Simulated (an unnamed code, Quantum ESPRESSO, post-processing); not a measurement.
# honeycomb AlN, 1 layer: response to a perpendicular field, part 5 of 5

Aim: how honeycomb AlN, 1 layer screens a field along its normal, and what the field does to its bands.

Quantum ESPRESSO 7.5; plane-wave DFT, RPBE, GBRV ultrasoft pseudopotentials made under PBE; geometry and cross-check by the unnamed code with PAW datasets.

So far. Step 13 (Bands along a path: field 0.3 V/Å): Upper empty bands that drop with the field can be states of the vacuum, held by the sawtooth; they depend on the cell's width. Step 13 (Bands along a path: field 0.3 V/Å): Along this path the valence top lies at K and the conduction bottom at Γ.

## Step 14: Density by pp.x

The density shows how far the electrons spill into the vacuum.

Contents of f0.rho.in:

```
&inputpp
  prefix = 'f0'
  outdir = './out'
  filplot = 'f0.rho.dat'
  plot_num = 0
/
```

Launch:

```
OMP_NUM_THREADS=1 mpirun -n 2 pp.x -in f0.rho.in > f0.rho.out
```

Numbers of over 12 decimals in the logs are rounded to 6 here.

The log of the run:

```text
[banner, memory and clock lines left out]
Program POST-PROC v.7.5 starts

          URL

     ./out/f0.save/

     IMPORTANT: XC functional enforced from input :
     Exchange-correlation= RPBE
                           (   1   4  44   4   0   0   0)
     Any further DFT definition will be discarded
     Please, verify this is what you really want

     negative rho (up, down):  2.675E-04 0.000E+00

     Adding external electric field

     Computed dipole along edir(3) :
        Dipole                0.0000 Ry au,          0.0000 Debye
        Dipole field          0.0000 Ry au,

        Potential amp.       -0.0000 Ry
        Total length         30.8403 bohr

     Calling punch_plot, plot_num =   0
     Writing data to file  f0.rho.dat
     Message from routine chdens:
     namelist plot not found or invalid, exiting

Note: The following floating-point exceptions are signalling: IEEE_UNDERFLOW_FLAG
Note: The following floating-point exceptions are signalling: IEEE_UNDERFLOW_FLAG
```

Numbers from this step:

```
electrons by integration : 8.000 e
```

Mean over planes. The valence density, planar mean by z:

```tsv
z (Å)	valence density, planar mean (e/Å³)
4.5	2.9e-5
5.0	1.2e-4
5.5	4.9e-4
6.0	0.00189
6.5	0.00747
7.0	0.0303
7.5	0.119
8.0	0.412
8.5	0.748
9.0	0.412
9.5	0.119
10.0	0.0303
10.5	0.00747
11.0	0.00189
11.5	4.9e-4
12.0	1.2e-4
12.5	2.9e-5
```

Valence density in the ca plane at fractional y = 0.333, with atoms of N within 0.2 Å of it. It is the smooth field of the valence electrons, not physical close to the nuclei.

Ten steps, logarithmic in the rise over the least value, from '0' (0.0 e/Å³) to '9' (3.3 e/Å³), each cell a mean:
```
00000000000000000013577642100000000000000000
00000000000000000024799863100000000000000000
00000000000000000124799963100000000000000000
00000000000000000024699853100000000000000000
00000000000000000013567642100000000000000000
00000000000000000012345432000000000000000000
00000000000000000012333321000000000000000000
00000000000000000012455432100000000000000000
```
Columns run along c (17.0 Å), rows up along a (3.1 Å). Atoms in or near the plane, at fractional coordinates: N at (0.50, 0.67).

The density integrates to 8.000 electrons, as the 8 of the input ask.

## Step 15: Valence density

Contents of f2.rho.in:

```
&inputpp
  prefix = 'f2'
  outdir = './out'
  filplot = 'f2.rho.dat'
  plot_num = 0
/
```

Launch:

```
OMP_NUM_THREADS=1 mpirun -n 2 pp.x -in f2.rho.in > f2.rho.out
```

## Step 16: Charge moved by a field of 0.2 V/Å

This step gave:

```
largest charge moved across a plane : 0.001072 e/Å²
dipole step                         : -0.5452 eV
```

Table of planar mean by z:

z (Å), planar mean (e/Å³) and a bar from the least value:
```
        2    0.00000 ###############
        3    0.00000 ###############
        4    0.00000 ###############
        5    0.00002 ###############
        6    0.00013 ##################
        7    0.00064 ##############################
        8    0.00016 ###################
        9   -0.00019 ##########
       10   -0.00063 
       11   -0.00012 ############
       12   -0.00002 ###############
       13    0.00000 ###############
       14    0.00000 ###############
       15    0.00000 ###############
```

The running integral, electrons below z by z:

```tsv
z (Å)	running integral, electrons below z (e/Å²)
3.0	1.1e-7
3.5	3.4e-7
4.0	1.1e-6
4.5	3.5e-6
5.0	1.0e-5
5.5	3.0e-5
6.0	7.8e-5
6.5	1.9e-4
7.0	4.4e-4
7.5	8.3e-4
8.0	0.00107
8.5	0.00102
9.0	0.00105
9.5	7.2e-4
10.0	3.5e-4
10.5	1.4e-4
11.0	5.6e-5
11.5	2.0e-5
12.0	6.4e-6
12.5	2.0e-6
13.0	5.8e-7
13.5	1.6e-7
14.0	4.7e-8
```

## Step 17: Polarisability from the dipole between 0 and 0.1 V/A

Read from the output:

```
change of slope in the vacuum : 0.09999 eV/Å
polarisability a cell         : 1.838 Å³
sheet polarisability 4πα/A    : 2.727 Å
```

Table of change of the potential energy, second field less first by z:

```tsv
z (Å)	change of the potential energy, second field less first (eV)
0	-0.356
1	-0.613
2	-0.513
3	-0.413
4	-0.313
5	-0.213
6	-0.116
7	-0.0334
8	-0.00265
9	0.00262
10	0.0340
11	0.117
12	0.215
13	0.314
14	0.414
15	0.514
16	0.614
```

## Step 18: Dipole against field

The dipole along the normal, dipole moment by applied field:

```tsv
applied field (V/Å)	dipole along the normal, dipole moment (e·Å)
0.000	0
0.100	0.0128
0.200	0.0255
0.300	0.0383
```

## Step 19: Cross-check with the unnamed code: field 0.1 V/Å

As a check, the same structure is run in the unnamed code.

Level of this step: plane-wave DFT, PBE, unnamed-code PAW (unnamed code).

Contents of input.yaml:

```yaml
crystal:
  lattice:
    - [3.1270629889, 0.0, 0.0]
    - [-1.5635314944, 2.7081159876, 0.0]
    - [0.0, 0.0, 17.0]
  atoms:
    - { symbol: "N", position: [0.6666666667, 0.3333333333, 0.4999996806] }
    - { symbol: Al, position: [0.3333333333, 0.6666666667, 0.5000003194] }
kpoints:
  mp_grid: { grid: [12, 12, 1] }
hamiltonian:
  xc: pbe
scf:
  occupations: { method: fermi_dirac, width: 0.054 }
  convergence: { dr2_threshold: 1.0e-09 }
efield:
  axis: 3
  dipole_correction: true
  ramp_position: 0.97
  ramp_width: 0.04
  amplitude: 0.1
output:
  write_potential: true
  write_density: true
  volumetric_format: npy
```

Launch:

```
dft run input.yaml --threads 2 --pin off --max-ram 4096MiB --backend cpu --events-out ev --progress --plain --runs-dir out
```

The log of the run:

```text
[...]
Crystal: 2 atoms, lattice volume = 143.964 Å³
Basis set: ecut = 420 eV, 2817 PW (Γ)
Bands: 8, of which v1, the nominal top of the filled ones, is band 4 counted from 1 (3 counted from 0)
Symmetry: 6 space group operations
k-points: 19 of 144 (time reversal used)
[...]
SCF iter   1: F=—  HF=-927.096498 eV  |F-HF|=—  |Δ(HF+E_count)|=         —  Δρ=8.02e-2  dr2=1.29e1  ethr=3.10e-3  p=0.015 e·Å  D=1.90e-2 V/Å  ΔV_dip=-0.32 eV  dr2_dipole=8.30e-5  V_vac-E_F(+/−)=9.33/8.10 eV  ⟨swp⟩=6.5  Hψ=1469  notcnv=0
[...]
SCF iter  10: F=-923.234230 eV  HF=-923.234230 eV  |F-HF|=9.13e-11  |Δ(HF+E_count)|=   1.36e-9  Δρ=4.09e-7  dr2=1.72e-10  ethr=1.25e-11  p=0.013 e·Å  D=1.60e-2 V/Å  ΔV_dip=-0.27 eV  dr2_dipole=3.89e-12  V_vac-E_F(+/−)=4.42/3.15 eV  ⟨swp⟩=4.9  Hψ=913  notcnv=0
SCF 1 converged in 10 iterations: F = -923.234230 eV  dr2 = 1.72e-10
[...]
SCF converged after 10 iterations
Free energy (F): -923.234230 eV
[...]
Internal energy: -923.234230 eV  (E = F + TS)
E sigma→0 (E₀):  -923.234230 eV
Fermi energy:    -2.012995 eV
Dipole field:    D = 0.016049 V/Å  (p = 0.012769 e·Å, saw-weighted, corrected)
Work function:   not extracted (applied field tilts the vacuum); planar V_es + V_field profile in the machine report
[...]
--- Band table (eV; the first three rows and the last of 19) ---
[...]
```

It took 1.9 s on 2 threads; peak memory 0.32 GiB; 3.7 s of CPU time.

Read from the output:

| Quantity | Value |
| --- | --- |
| free energy | -923.2342 eV |
| Fermi energy | -2.013 eV |
| gap by band count | 2.901 eV |
| dipole along the normal | 0.01277 e·Å |

At 0.1 V/Å the unnamed code's dipole is 0.0128 e Å against 0.0128 from pw.x, under another functional.

## Step 20: Cross-check with the unnamed code: field -0.1 V/Å

input.yaml, as its differences from the input of step 19:

```diff
@@ -20,3 +20,3 @@
   ramp_width: 0.04
-  amplitude: 0.1
+  amplitude: -0.1
 output:
```

The log of the run:

```text
[...]
Crystal: 2 atoms, lattice volume = 143.964 Å³
Basis set: ecut = 420 eV, 2817 PW (Γ)
Bands: 8, of which v1, the nominal top of the filled ones, is band 4 counted from 1 (3 counted from 0)
Symmetry: 6 space group operations
k-points: 19 of 144 (time reversal used)
[...]
Free energy (F): -923.234229 eV
[...]
Internal energy: -923.234229 eV  (E = F + TS)
E sigma→0 (E₀):  -923.234229 eV
Fermi energy:    -2.041529 eV
Dipole field:    D = -0.016038 V/Å  (p = -0.012760 e·Å, saw-weighted, corrected)
Work function:   not extracted (applied field tilts the vacuum); planar V_es + V_field profile in the machine report
[...]
--- Band table (eV; the first three rows and the last of 19) ---
[...]
[key lines of the parts left out:]
SCF converged after 10 iterations
```

It took 1.9 s on 2 threads; peak memory 0.32 GiB.

This step gave:

| Item | Value |
| --- | --- |
| Fermi energy | -2.042 eV |
| dipole along the normal | -0.01276 e·Å |

## Step 21: Dipole against field, the unnamed code

Table of dipole along the normal, dipole moment by applied field:

```tsv
applied field (V/Å)	dipole along the normal, dipole moment (e·Å)
-0.1000	-0.0128
0.0000	9.3e-6
0.1000	0.0128
```

## Step 22: Ground state, with degauss = 0.005 and eopreg = 0.06

How much does a setting matter? One run is repeated with a change.

Level of this step: plane-wave DFT, RPBE, GBRV ultrasoft pseudopotentials made under PBE (Quantum ESPRESSO 7.5). input_dft overrides the functional of the files.

Contents of f1.w0.in:

```
&control
  prefix = 'f1.w0'
  outdir = './out'
  pseudo_dir = './pseudo'
  calculation = 'scf'
  tprnfor = .true.
  tefield = .true.
  dipfield = .true.
/
&system
  ibrav = 0
  nat = 2
  ntyp = 2
  ecutwfc = 40
  ecutrho = 200
  input_dft = 'rpbe'
  occupations = 'smearing'
  smearing = 'fd'
  degauss = 0.005
  edir = 3
  emaxpos = 0.97
  eopreg = 0.06
  eamp = 0.00194469
/
&electrons
  conv_thr = 1e-09
  mixing_beta = 0.4
  electron_maxstep = 120
  mixing_mode = 'plain'
/
ATOMIC_SPECIES
  N   14.0070  n_pbe_v1.2.uspp.F.UPF
  Al  26.9815  al_pbe_v1.uspp.F.UPF
CELL_PARAMETERS angstrom
  3.12706298886493 0.00000000000000 0.00000000000000
  -1.56353149443247 2.70811598759113 -0.00000000000000
  0.00000000000000 -0.00000000000000 17.00000000000000
ATOMIC_POSITIONS crystal
  N   0.666666666667 0.333333333333 0.499999680562
  Al  0.333333333333 0.666666666667 0.500000319438
K_POINTS automatic
  12 12 1 0 0 0
```

Launch:

```
OMP_NUM_THREADS=1 mpirun -n 2 pw.x -nk 2 -in f1.w0.in > f1.w0.out
```

The log of the run:

```text
[banner, memory and clock lines left out]
Program PWSCF v.7.5 starts
[citation notice left out]

[...]
bravais-lattice index     =            0
     lattice parameter (alat)  =       5.9093  a.u.
     unit-cell volume          =     971.5148 (a.u.)^3
     number of atoms/cell      =            2
     number of atomic types    =            2
     number of electrons       =         8.00
     number of Kohn-Sham states=            8
     kinetic-energy cutoff     =      40.0000  Ry
     charge density cutoff     =     200.0000  Ry
     scf convergence threshold =      1.0E-09
     mixing beta               =       0.4000
     number of iterations used =            8  plain     mixing
     Exchange-correlation= RPBE
                           (   1   4  44   4   0   0   0)

[...]
PseudoPot. # 1 for N  read from file:
     ./pseudo/n_pbe_v1.2.uspp.F.UPF
     Pseudo is Ultrasoft + core correction, Zval =  5.0
     Generated by new atomic code, or converted to UPF format
     Using radial grid of  729 points,  4 beta functions with:
                l(1) =   0
                l(2) =   0
                l(3) =   1
                l(4) =   1
     Q(r) pseudized with  8 coefficients,  rinner =    0.900   0.900   0.900

     PseudoPot. # 2 for Al read from file:
     ./pseudo/al_pbe_v1.uspp.F.UPF
     Pseudo is Ultrasoft + core correction, Zval =  3.0
     Generated by new atomic code, or converted to UPF format
     Using radial grid of  893 points,  3 beta functions with:
                l(1) =   0
                l(2) =   1
                l(3) =   2
     Q(r) pseudized with  8 coefficients,  rinner =    0.900   0.900   0.900
                                                       0.900   0.900

     atomic species   valence    mass     pseudopotential
     N                 5.00    14.00700     N ( 1.00)
     Al                3.00    26.98150     Al( 1.00)

     No symmetry found

[...]
number of k points=    74  Fermi-Dirac smearing, width (Ry)=  0.0050
[...]
Dense  grid:    46303 G-vectors     FFT dimensions: (  27,  27, 150)

     Smooth grid:    33171 G-vectors     FFT dimensions: (  24,  24, 135)

     Initial potential from superposition of free atoms

     starting charge       7.9975, renormalised to       8.0000

     negative rho (up, down):  1.108E-04 0.000E+00

     Adding external electric field

     Computed dipole along edir(3) :
        Dipole                0.0000 Ry au,          0.0000 Debye
        Dipole field          0.0000 Ry au,

        E field amplitude [Ha a.u.]:  1.9447E-03
        Potential amp.        0.1175 Ry
        Total length         30.1978 bohr

     Starting wfcs are    8 randomized atomic wfcs

     Self-consistent Calculation

     iteration #  1     ecut=    40.00 Ry     beta= 0.40
     Davidson diagonalization with overlap
     ethr =  1.00E-02,  avg # of iterations =  6.9

     negative rho (up, down):  1.113E-04 0.000E+00

     Adding external electric field

     Computed dipole along edir(3) :
        Dipole                0.0114 Ry au,          0.0289 Debye
        Dipole field          0.0001 Ry au,

        E field amplitude [Ha a.u.]:  1.9447E-03
        Potential amp.        0.1086 Ry
        Total length         30.1978 bohr

     total energy              =     -26.77868663 Ry
     estimated scf accuracy    <       1.01933135 Ry

     iteration #  2     ecut=    40.00 Ry     beta= 0.40
[...]
negative rho (up, down):  1.515E-04 0.000E+00

[...]
Dipole                0.0250 Ry au,          0.0636 Debye
[...]
E field amplitude [Ha a.u.]:  1.9447E-03
[...]
total energy              =     -27.01108383 Ry
     estimated scf accuracy    <       0.05540435 Ry

     iteration #  3     ecut=    40.00 Ry     beta= 0.40
[...]
negative rho (up, down):  2.564E-04 0.000E+00

[...]
Dipole                0.0152 Ry au,          0.0387 Debye
[...]
E field amplitude [Ha a.u.]:  1.9447E-03
[...]
total energy              =     -27.01525695 Ry
     estimated scf accuracy    <       0.01096920 Ry

     iteration #  4     ecut=    40.00 Ry     beta= 0.40
[...]
negative rho (up, down):  2.425E-04 0.000E+00

[...]
Dipole                0.0233 Ry au,          0.0593 Debye
[...]
E field amplitude [Ha a.u.]:  1.9447E-03
[...]
total energy              =     -27.01621696 Ry
     estimated scf accuracy    <       0.00134494 Ry

     iteration #  5     ecut=    40.00 Ry     beta= 0.40
[...]
negative rho (up, down):  2.432E-04 0.000E+00

[...]
Dipole                0.0239 Ry au,          0.0606 Debye
[...]
E field amplitude [Ha a.u.]:  1.9447E-03
[...]
total energy              =     -27.01615146 Ry
     estimated scf accuracy    <       0.00024536 Ry

     iteration #  6     ecut=    40.00 Ry     beta= 0.40
[...]
negative rho (up, down):  2.545E-04 0.000E+00

[...]
Dipole                0.0241 Ry au,          0.0611 Debye
[...]
E field amplitude [Ha a.u.]:  1.9447E-03
[...]
total energy              =     -27.01622343 Ry
     estimated scf accuracy    <       0.00011622 Ry

     iteration #  7     ecut=    40.00 Ry     beta= 0.40
[...]
negative rho (up, down):  2.597E-04 0.000E+00

[...]
Dipole                0.0242 Ry au,          0.0615 Debye
[...]
E field amplitude [Ha a.u.]:  1.9447E-03
[...]
total energy              =     -27.01623624 Ry
     estimated scf accuracy    <       0.00000374 Ry

     iteration #  8     ecut=    40.00 Ry     beta= 0.40
[...]
negative rho (up, down):  2.630E-04 0.000E+00

[...]
Dipole                0.0241 Ry au,          0.0612 Debye
[...]
E field amplitude [Ha a.u.]:  1.9447E-03
[...]
total energy              =     -27.01623711 Ry
     estimated scf accuracy    <       0.00000041 Ry

     iteration #  9     ecut=    40.00 Ry     beta= 0.40
[...]
negative rho (up, down):  2.646E-04 0.000E+00

[...]
Dipole                0.0241 Ry au,          0.0613 Debye
[...]
E field amplitude [Ha a.u.]:  1.9447E-03
[...]
total energy              =     -27.01623725 Ry
     estimated scf accuracy    <       0.00000002 Ry

     iteration # 10     ecut=    40.00 Ry     beta= 0.40
[...]
negative rho (up, down):  2.657E-04 0.000E+00

[...]
Dipole                0.0241 Ry au,          0.0613 Debye
[...]
E field amplitude [Ha a.u.]:  1.9447E-03
[...]
total energy              =     -27.01623726 Ry
     estimated scf accuracy    <          9.1E-09 Ry

     iteration # 11     ecut=    40.00 Ry     beta= 0.40
[...]
negative rho (up, down):  2.673E-04 0.000E+00

[...]
Dipole                0.0241 Ry au,          0.0613 Debye
[...]
E field amplitude [Ha a.u.]:  1.9447E-03
[...]
End of self-consistent calculation

          k = 0.0000 0.0000 0.0000 (  4091 PWs)   bands (ev):

   -17.0954  -5.6463  -4.1002  -4.1002  -0.4689   1.1586   1.5960   2.7511

          k = 0.0000 0.0962 0.0000 (  4101 PWs)   bands (ev):

   -17.0214  -5.5511  -4.4803  -4.1591  -0.2198   1.2921   1.7305   2.9403

[...]
the Fermi energy is    -1.8008 ev

!    total energy              =     -27.01623728 Ry
     estimated scf accuracy    <          2.8E-10 Ry
     smearing contrib. (-TS)   =      -0.00000000 Ry
     internal energy E=F+TS    =     -27.01623728 Ry

     The total energy is F=E-TS. E is the sum of the following terms:
     one-electron contribution =    -116.88819272 Ry
     hartree contribution      =      60.56788041 Ry
     xc contribution           =      -9.81967954 Ry
     ewald contribution        =      39.12384079 Ry
     electric field correction =      -0.00008622 Ry

     convergence has been achieved in  11 iterations

     negative rho (up, down):  2.673E-04 0.000E+00

     Forces acting on atoms (cartesian axes, Ry/au):

     atom    1 type  1   force =     0.00000000    0.00000002   -0.00136286
     atom    2 type  2   force =    -0.00000000   -0.00000002    0.00136286

     Total force =     0.001927     Total SCF correction =     0.000001

[...]
```

Beside the run it was changed from:

```tsv
quantity	this run	unchanged run	difference
dipole along the normal (e·Å)	0.01276	0.01276	0
free energy (eV)	-367.5746	-367.5746	0
SCF iterations	11	7
```

The free energy moves by +0 meV an atom.

This run starts from superposed atoms, the unchanged one from a saved density, so their iteration counts don't compare.

The physical values in this table stay within 0.05 %.

## Step 23: Worked from the printed numbers

α = Δp/E = (0.01276 − (0.00000)) e Å / 0.1 V/Å = 0.1276 e Å²/V; times e/(4πε₀) = 14.40 V Å this is 1.838 Å³. With A = 8.468 Å², 4πα/A = 2.727 Å.

## Step 24: Outcome

```yaml
polarisability_along_the_normal_a_cell: 1.84 Å³
sheet_polarisability_4pi_alpha_a: 2.73 Å
dipole_without_a_field: 0 e·Å
kohn_sham_ionisation_potential_upper_face: 5.19 eV
gap_along_the_path_at_0_v_a: 2.94 eV
gap_along_the_path_at_0p2_v_a: 2.91 eV
gap_along_the_path_at_0p3_v_a: 2.88 eV
```

**Reading.** The sheet answers a field with a polarisability of 1.84 Å³ a cell, or 4πα/A = 2.73 Å (RPBE, GBRV ultrasoft (made under PBE)). In pw.x the dipole follows the field linearly over the range tried. A perfect conductor 2.73 Å thick would screen alike; the outer atoms lie 0.00 Å apart. At 0.1 V/Å the sheet takes 0.273 eV off the potential drop. At 0.2 V/Å the gap along the path goes from 2.94 to 2.91 eV. Quantum ESPRESSO and the unnamed code give 1.838 and 1.838 Å³ for the polarisability (pw.x from 0 and 0.1 V/Å, the unnamed code from ±0.1 V/Å, under PBE), which agree. The ions stay at their zero-field places, so this is the electrons' response alone. Semilocal gaps are too small, and in strong fields empty levels can belong to the vacuum.

[Logs are printed without paths, hosts, clocks, repeated set-up lines and the standing remarks that a program may print on its own settings, such as how far it seeks lower states.]

[Hosts, paths, dates, database ids (printed as entryN), source tags and the programs' standing remarks are cut or masked in the printed files.]

[Maps of the electrostatic potential energy from the unnamed code leave out the sawtooth potential of an applied field or a dipole correction, so their vacuum need not be flat; planar profiles and work functions include it.]
